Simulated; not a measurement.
Computed results, one entry a study.

AlN (P6_3mc):Mg_Al-H (0), core-level shifts. The cell holds 97 atoms: 47 Al, 48 N, 1 Mg and 1 H. Cell: a = 10.700 Å, b = 10.700 Å, c = 9.887 Å, α = 90.0°, β = 90.0°, γ = 120.0°. It derives from AlN (space group P6_3mc). Nearest the centre at fractional (0.667, 0.667, 0.500): Mg77 at 0.04 Å, N83 at 1.99 Å, N92 at 1.99 Å, N84 at 1.99 Å, N82 at 2.15 Å, Al86 at 3.04 Å, Al87 at 3.04 Å, N80 at 3.06 Å. The calculation used plane-wave PAW DFT, LDA; core-level binding energies by total-energy differences with a full core hole, atom by atom, with cutoff 420 eV, 1×1×1 k-mesh, smearing width 0.01 eV, host energy dense -444.929 eV/atom, host miss at planned k 0.00444621 eV/atom, planned k 1x1x1 Gamma-centred, labelled N_a: 6, Al_b: 15, Mg_c: 76, N_d: 82, N_e: 81, Al_f: 85, N_g: 79, PAW set soft 2, cell from the host's, relaxed in a run of its own. The shift of N 1s on N82, 2.1 Å from the centre is +1.39 eV. The shift of N 1s on N83, 2.0 Å from the centre is -0.65 eV, the shift of Al 2p on Al86, 3.0 Å from the centre is -0.17 eV and the shift of N 1s on N80, 3.1 Å from the centre is +0.06 eV. It took 1 run, 3.1 min in all on 4 threads of Arm Neoverse V1, shared host (the runs of this entry). The largest shift is +1.39 eV, on N82: a higher binding energy, as for an atom that has lost valence charge or screens less. Total-energy differences hold the final-state screening. The far atom is only some ångströms off, so it stands for the bulk roughly; holes see their images. One k-point samples the zone, so gaps and level spacings can miss the band edges. Keep in mind: sampling at the zone centre alone can move energies of charged and open-shell states by tenths of an eV or more in cells of this size; LDA makes the gap too small and tends to spread out bound carriers.

[Hosts, paths, dates, database ids (printed as entryN), source tags and the programs' standing remarks are cut or masked in the printed files.]
